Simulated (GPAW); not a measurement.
# Work function of NbGe2As4 monolayer at several levels

Aim: the work function of both faces of NbGe2As4 monolayer, and its spread over functionals and bases.

Calculated with GPAW 26.7.0; GPAW, PAW setups; layer in a repeated cell with vacuum, relaxation of atoms and in-plane cell, in the first sound run; inputs show where later runs differ.

Report form: the programs' logs are mostly left out.

**1. Starting point**

The cell holds 7 atoms: 4 As, 2 Ge and 1 Nb. Its edges and angles: a = 3.730 Å, b = 3.730 Å, c = 27.441 Å, α = 90.0°, β = 90.0°, γ = 120.0°. Vacuum lies along c.

**2. Relaxation**

Forces are removed first; all later runs use this geometry.

Input file run.py:

```python
import json
import numpy as np
from ase import Atoms
from ase.filters import FrechetCellFilter
from ase.optimize import BFGS
from gpaw import GPAW, PW

slab = Atoms(
    ['As', 'Ge', 'As', 'Nb', 'As', 'Ge', 'As'],
    positions=[
        [0.00000, 0.00000, 9.00000],
        [-0.00000, 2.15352, 9.86300],
        [-0.00000, 2.15352, 12.18300],
        [0.00000, 0.00000, 13.72043],
        [-0.00000, 2.15352, 15.25785],
        [-0.00000, 2.15352, 17.57785],
        [0.00000, 0.00000, 18.44085]],
    cell=[[3.73, 0.0, 0.0], [-1.865, 3.23027, 0.0], [0.0, 0.0, 27.4409]],
    pbc=[True, True, True],
    magmoms=[0.0, 0.0, 0.0, 1.0, 0.0, 0.0, 0.0])

slab.calc = GPAW(mode=PW(600), xc='PBE', kpts={'size': (9, 9, 1), 'gamma': True},
                 occupations={'name': 'fermi-dirac', 'width': 0.05}, nbands='200%',
                 convergence={'density': 1e-05}, maxiter=200,
                 symmetry={'tolerance': 1e-3}, txt='slab.txt')
result = {}
# The in-plane cell is free; stress needs a cell that repeats along all three vectors
path = []
opt = BFGS(FrechetCellFilter(slab, mask=[1, 1, 0, 0, 0, 1]), maxstep=0.2)
opt.attach(lambda: path.append((slab.get_potential_energy(), slab.positions.tolist(), slab.get_forces().tolist())))
result['relaxed'] = bool(opt.run(fmax=0.02, steps=45))
result['path'] = path
result['cell'] = slab.cell.tolist()
print('in-plane lattice', slab.cell.cellpar().round(4)[[0, 1, 5]])
energy = slab.get_potential_energy()
fermi = slab.calc.get_fermi_level()
v = slab.calc.get_electrostatic_potential().mean((0, 1)) - fermi
n = slab.calc.get_pseudo_density().mean((0, 1))
L = slab.cell[2, 2]
z = np.arange(len(v)) * L / len(v)
low, high = slab.positions[:, 2].min(), slab.positions[:, 2].max()
below, above = np.interp([low - 6.8, high + 6.8], z, v)
slopes = [np.interp(x, z, np.gradient(v, z)) for x in (low - 6.8, high + 6.8)]
eps = np.array([[slab.calc.get_eigenvalues(k, s) for k in range(len(slab.calc.get_ibz_k_points()))]
                for s in range(slab.calc.get_number_of_spins())]) - fermi
top, bottom = eps[eps < 0].max(), eps[eps > 0].min()
dipole = slab.get_dipole_moment()[2]
print(f'energy {energy:.4f} eV, Fermi level {fermi:.4f} eV, dipole {dipole:.5f} e A')
print(f'potential 6.8 A off the faces, from the Fermi level: lower {below:.4f} eV, upper {above:.4f} eV')
print(f'slope of the potential there: lower {slopes[0]:.5f}, upper {slopes[1]:.5f} eV/A')
print(f'nearest levels on the mesh: {top:.4f} and {bottom:.4f} eV')
print('magnetic moment', round(slab.get_magnetic_moment(), 3))
result.update(energy=energy, fermi=fermi, dipole=dipole, below=below, above=above, slopes=slopes, edges=[top, bottom],
              z=z.tolist(), v=v.tolist(), n=n.tolist(), positions=slab.positions.tolist(),
              forces=slab.get_forces(apply_constraint=False).tolist(), moments=slab.get_magnetic_moments().tolist())
json.dump(result, open('result.json', 'w'))
```

The run is started by

```console
$ OMP_NUM_THREADS=1 OPENBLAS_NUM_THREADS=1 python run.py
```

Wall time 65 min (1 thread of Arm Neoverse V2, shared host); peak memory 0.87 GiB.

This step gave:

* dipole along the normal: 4.43e-4 e·Å
* levels nearest the Fermi level on the mesh: -0.04535, 0.002155 eV from the Fermi level
* sum of the site moments: 0 μB

The electrostatic potential energy of an electron (without an applied field's), less the Fermi level, planar mean oscillates, so the rows of the table below give means over windows of 1.8 Å about each position, cut where the curve ends. Its maxima inside the range that stand out by 2 % of the span (Å: eV): 9.2: -8.61, 11.1: 2.55, 12.9: -5.32, 14.6: -5.32, 16.4: 2.55, 18.3: -8.60. Its minima: 8.7: -13.1, 9.7: -12.6, 12.3: -11.7, 13.7: -15.5, 15.2: -11.7, 17.8: -12.6, 18.8: -13.1.

Electrostatic potential energy of an electron (without an applied field's), less the Fermi level, planar mean against z; means over each step:

```
z (Å)  electrostatic potential energy of an electron (without an applied field's), less the Fermi level, planar mean (eV)
 0.90                                                                                                                5.03
 2.70                                                                                                                5.03
 4.50                                                                                                                5.02
 6.30                                                                                                                4.86
 8.10                                                                                                               -4.42
 9.90                                                                                                               -6.86
11.70                                                                                                               -3.88
13.50                                                                                                               -9.87
15.30                                                                                                               -5.92
17.10                                                                                                               -4.03
18.90                                                                                                               -7.49
20.70                                                                                                                4.47
22.50                                                                                                                5.03
24.30                                                                                                                5.03
26.10                                                                                                                5.03
```

The pseudo valence density, planar mean oscillates, so the rows of the table below give means over windows of 1 Å about each position, cut where the curve ends. Its maxima inside the range that stand out by 2 % of the span (Å: e/Å³): 8.2: 0.240, 9.3: 0.401, 10.3: 0.207, 11.8: 0.236, 13.7: 1.00, 15.6: 0.236, 17.2: 0.207, 18.2: 0.401, 19.2: 0.240. Its minima: 8.6: 0.168, 9.8: 0.0590, 11.0: 0.108, 12.2: 0.163, 15.3: 0.163, 16.5: 0.108, 17.7: 0.0590, 18.9: 0.168.

The pseudo valence density, planar mean by z; means over each step:

```
z (Å)  pseudo valence density, planar mean (e/Å³)
    4                                      6.3e-6
    5                                      1.0e-4
    6                                     0.00168
    7                                      0.0275
    8                                       0.179
    9                                       0.304
   10                                       0.159
   11                                       0.130
   12                                       0.209
   13                                       0.462
   14                                       0.714
   15                                       0.266
   16                                       0.170
   17                                       0.156
   18                                       0.257
   19                                       0.224
   20                                      0.0820
   21                                     0.00593
   22                                      3.6e-4
   23                                      2.1e-5
```

The relaxation lowered the energy of the cell by 1.17 eV (energies extrapolated to zero smearing; the optimiser's log prints free energies). The largest force left on a free atom is 0.0017 eV/Å.

**3. Plane waves, PBE**

The work function is the vacuum plateau of the electrostatic potential less the Fermi level; a dipole layer lets the two faces have plateaus of their own.

This step: GPAW, PAW setups; slab in vacuum (GPAW 26.7.0).

The cell differs from the one that the last finished run ended in (c 27.441 → 28.246 Å).

run.py, as its differences from that of step 2:

```diff
@@ -3,4 +3,2 @@
 from ase import Atoms
-from ase.filters import FrechetCellFilter
-from ase.optimize import BFGS
 from gpaw import GPAW, PW
@@ -11,25 +9,18 @@
         [0.00000, 0.00000, 9.00000],
-        [-0.00000, 2.15352, 9.86300],
-        [-0.00000, 2.15352, 12.18300],
-        [0.00000, 0.00000, 13.72043],
-        [-0.00000, 2.15352, 15.25785],
-        [-0.00000, 2.15352, 17.57785],
-        [0.00000, 0.00000, 18.44085]],
-    cell=[[3.73, 0.0, 0.0], [-1.865, 3.23027, 0.0], [0.0, 0.0, 27.4409]],
-    pbc=[True, True, True],
+        [-0.00000, 2.17144, 10.15501],
+        [-0.00000, 2.17144, 12.62836],
+        [-0.00000, 0.00000, 14.12319],
+        [-0.00000, 2.17144, 15.61801],
+        [-0.00000, 2.17144, 18.09136],
+        [-0.00000, -0.00000, 19.24636]],
+    cell=[[3.76104, 0.0, 0.0], [-1.88052, 3.25715, 0.0], [0.0, 0.0, 28.2464]],
+    pbc=[True, True, False],
     magmoms=[0.0, 0.0, 0.0, 1.0, 0.0, 0.0, 0.0])
 
-slab.calc = GPAW(mode=PW(600), xc='PBE', kpts={'size': (9, 9, 1), 'gamma': True},
+slab.calc = GPAW(mode=PW(400), xc='PBE', kpts={'size': (9, 9, 1), 'gamma': True},
                  occupations={'name': 'fermi-dirac', 'width': 0.05}, nbands='200%',
                  convergence={'density': 1e-05}, maxiter=200,
+                 poissonsolver={'dipolelayer': 'xy'},
                  symmetry={'tolerance': 1e-3}, txt='slab.txt')
 result = {}
-# The in-plane cell is free; stress needs a cell that repeats along all three vectors
-path = []
-opt = BFGS(FrechetCellFilter(slab, mask=[1, 1, 0, 0, 0, 1]), maxstep=0.2)
-opt.attach(lambda: path.append((slab.get_potential_energy(), slab.positions.tolist(), slab.get_forces().tolist())))
-result['relaxed'] = bool(opt.run(fmax=0.02, steps=45))
-result['path'] = path
-result['cell'] = slab.cell.tolist()
-print('in-plane lattice', slab.cell.cellpar().round(4)[[0, 1, 5]])
 energy = slab.get_potential_energy()
```

It took 3 min on 1 thread; peak memory 0.37 GiB.

Numbers from this step:

* dipole along the normal: 9.02e-4 e·Å
* levels nearest the Fermi level on the mesh: -0.04533, 0.002064 eV from the Fermi level
* upper work function: 5.034 eV
* lower work function: 5.023 eV

The electrostatic potential energy of an electron (without an applied field's), less the Fermi level, planar mean oscillates, so the rows of the table below give means over windows of 1.78 Å about each position, cut where the curve ends. Its maxima inside the range that stand out by 2 % of the span (Å: eV): 9.6: -8.63, 11.4: 2.55, 13.3: -5.29, 15.0: -5.28, 16.8: 2.56, 18.6: -8.62. Its minima: 9.0: -13.0, 10.1: -12.6, 12.7: -11.7, 14.1: -15.5, 15.6: -11.7, 18.1: -12.6, 19.2: -13.0.

Table of electrostatic potential energy of an electron (without an applied field's), less the Fermi level, planar mean by z; means over each step:

```
z (Å)  electrostatic potential energy of an electron (without an applied field's), less the Fermi level, planar mean (eV)
 0.89                                                                                                                5.02
 2.67                                                                                                                5.02
 4.45                                                                                                                5.02
 6.23                                                                                                                4.98
 8.01                                                                                                               0.161
 9.79                                                                                                               -10.3
11.57                                                                                                              -0.767
13.35                                                                                                               -9.91
15.13                                                                                                               -8.95
16.91                                                                                                              -0.508
18.69                                                                                                               -10.8
20.47                                                                                                                2.12
22.25                                                                                                                5.01
24.03                                                                                                                5.03
25.81                                                                                                                5.03
27.59                                                                                                                5.03
```

The pseudo valence density, planar mean oscillates, so the rows of the table below give means over windows of 1 Å about each position, cut where the curve ends. Its maxima inside the range that stand out by 2 % of the span (Å: e/Å³): 8.6: 0.243, 9.6: 0.407, 10.7: 0.211, 12.1: 0.233, 14.0: 0.962, 16.1: 0.233, 17.6: 0.211, 18.6: 0.407, 19.7: 0.243. Its minima: 9.0: 0.170, 10.3: 0.0710, 11.3: 0.108, 12.6: 0.165, 15.7: 0.165, 16.9: 0.108, 18.0: 0.0710, 19.2: 0.170.

Table of pseudo valence density, planar mean by z; means over each step:

```
z (Å)  pseudo valence density, planar mean (e/Å³)
    5                                      3.4e-5
    6                                      5.5e-4
    7                                     0.00919
    8                                       0.113
    9                                       0.248
   10                                       0.224
   11                                       0.148
   12                                       0.183
   13                                       0.301
   14                                       0.761
   15                                       0.387
   16                                       0.197
   17                                       0.133
   18                                       0.179
   19                                       0.286
   20                                       0.158
   21                                      0.0179
   22                                     0.00112
   23                                      6.8e-5
```

The potential is flat to 1.7e-4 eV/Å where it is read, so the vacuum is wide enough.

**4. Self-consistent run: xc = "RPBE"**

The same geometry under RPBE, to see how far the functional moves the levels against the vacuum.

run.py, as its differences from that of step 3:

```diff
@@ -19,3 +19,3 @@
 
-slab.calc = GPAW(mode=PW(400), xc='PBE', kpts={'size': (9, 9, 1), 'gamma': True},
+slab.calc = GPAW(mode=PW(400), xc='RPBE', kpts={'size': (9, 9, 1), 'gamma': True},
                  occupations={'name': 'fermi-dirac', 'width': 0.05}, nbands='200%',
```

Wall time 3.1 min (1 thread); peak memory 0.37 GiB.

This step gave:

```yaml
dipole_along_the_normal: 8.97e-4 e·Å
levels_nearest_the_fermi_level_on_the_mesh: -0.008556, 0.03777 eV from the Fermi level
upper_work_function: 4.929 eV
lower_work_function: 4.918 eV
site_moments: 5.22e-4, 9.48e-4, -0.002781, 0.06663, -0.002781, 9.48e-4, 5.22e-4 μB
sum_of_the_site_moments: 0.06401 μB
```

The electrostatic potential energy of an electron (without an applied field's), less the Fermi level, planar mean oscillates, so the rows of the table below give means over windows of 1.78 Å about each position, cut where the curve ends. Its maxima inside the range that stand out by 2 % of the span (Å: eV): 9.6: -8.76, 11.4: 2.42, 13.3: -5.39, 15.0: -5.39, 16.8: 2.42, 18.6: -8.75. Its minima: 9.0: -13.2, 10.1: -12.8, 12.7: -11.8, 14.1: -15.6, 15.6: -11.8, 18.1: -12.8, 19.2: -13.1.

Table of electrostatic potential energy of an electron (without an applied field's), less the Fermi level, planar mean by z; means over each step:

```
z (Å)  electrostatic potential energy of an electron (without an applied field's), less the Fermi level, planar mean (eV)
 0.89                                                                                                                4.92
 2.67                                                                                                                4.92
 4.45                                                                                                                4.92
 6.23                                                                                                                4.87
 8.01                                                                                                              0.0491
 9.79                                                                                                               -10.4
11.57                                                                                                              -0.903
13.35                                                                                                               -10.0
15.13                                                                                                               -9.05
16.91                                                                                                              -0.647
18.69                                                                                                               -10.9
20.47                                                                                                                2.01
22.25                                                                                                                4.91
24.03                                                                                                                4.93
25.81                                                                                                                4.93
27.59                                                                                                                4.93
```

The pseudo valence density, planar mean oscillates, so the rows of the table below give means over windows of 1 Å about each position, cut where the curve ends. Its maxima inside the range that stand out by 2 % of the span (Å: e/Å³): 8.6: 0.243, 9.6: 0.406, 10.7: 0.210, 12.1: 0.232, 14.0: 0.963, 16.1: 0.232, 17.6: 0.210, 18.6: 0.406, 19.7: 0.243. Its minima: 9.0: 0.170, 10.3: 0.0718, 11.3: 0.108, 12.6: 0.166, 15.7: 0.166, 16.9: 0.108, 18.0: 0.0718, 19.2: 0.170.

Pseudo valence density, planar mean against z; means over each step:

```
z (Å)  pseudo valence density, planar mean (e/Å³)
    5                                      3.7e-5
    6                                      5.7e-4
    7                                     0.00915
    8                                       0.113
    9                                       0.248
   10                                       0.224
   11                                       0.148
   12                                       0.183
   13                                       0.301
   14                                       0.761
   15                                       0.387
   16                                       0.197
   17                                       0.133
   18                                       0.179
   19                                       0.286
   20                                       0.158
   21                                      0.0178
   22                                     0.00115
   23                                      7.4e-5
```

Force by atom:

```
atom  x (eV/Å)  y (eV/Å)  z (eV/Å)   size
 As1     0.000     0.000    -0.143  0.143
 Ge2     0.000     0.000     0.009  0.009
 As3     0.000     0.000    -0.060  0.060
 Nb4     0.000     0.000     0.000  0.000
 As5     0.000     0.000     0.060  0.060
 Ge6     0.000     0.000    -0.009  0.009
 As7     0.000     0.000     0.143  0.143
```

The upper face's work function is 4.929 eV, against 5.034 eV in the first plane-wave PBE run at this geometry.

(Continued in part 2 of 2.)

[Logs are printed without paths, hosts, clocks, repeated set-up lines and the standing remarks that a program may print on its own settings, such as how far it seeks lower states.]

[Hosts, paths, dates, database ids (printed as entryN), source tags and the programs' standing remarks are cut or masked in the printed files.]
